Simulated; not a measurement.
Mg6CdPb: relaxing a made-up structure. Symmetry: Amm2, No. 38, orthorhombic system. The conventional cell has a = 5.000 Å, b = 6.709 Å, c = 10.822 Å, α = 90.00°, β = 90.00°, γ = 90.00°. Pb has 10 Mg at 3.13 to 3.18 Å and 2 Cd at 3.35 Å nearest. Nearest to Cd lie 10 Mg at 3.09 to 3.21 Å and 2 Pb at 3.35 Å. Nearest to Mg lie 2 Cd at 3.10 Å and 10 Mg at 3.13 to 3.35 Å. Nearest to Mg lie 10 Mg at 3.12 to 3.35 Å and 2 Pb at 3.13 Å. Mg has 2 Cd at 3.09 Å and 7 Mg at 3.13 to 3.23 Å and 2 Pb at 3.16 Å nearest. Nearest to Mg lie 8 Mg at 3.12 to 3.37 Å and 2 Cd at 3.16 to 3.21 Å and 2 Pb at 3.18 Å. Farther neighbours are not listed. The calculation used DFT, PBEsol, plane-wave PAW, files of the set soft_1, scalar-relativistic, no spin, cell and ions relaxed at zero pressure; PAW set soft_1 (and 1 further level or step), with cutoff 420 eV, 5×5×5 k-mesh, Fermi-Dirac occupations, smearing width 0.05 eV, PAW set soft 1 in one of its runs. The space group, relaxed is Amm2, the conventional cell is a = 5.000, b = 6.709, c = 10.822 Å; α = 90.0°, β = 90.0°, γ = 90.0° and the volume per atom is 22.69 Å³ (guess 25.21). It took 2 runs, 77 s in all on 4 threads of Arm Neoverse V1, shared host (the runs of this entry). Mg6CdPb relaxes to Amm2 with a = 5.000, b = 6.709 and c = 10.822 Å. The guessed volume was 11 % too large. Bands cross the Fermi level, so it is a metal or semimetal at this level. Spin-orbit coupling is left out, which can matter for elements this heavy.

[Hosts, paths, dates, database ids (printed as entryN), source tags and the programs' standing remarks are cut or masked in the printed files.]
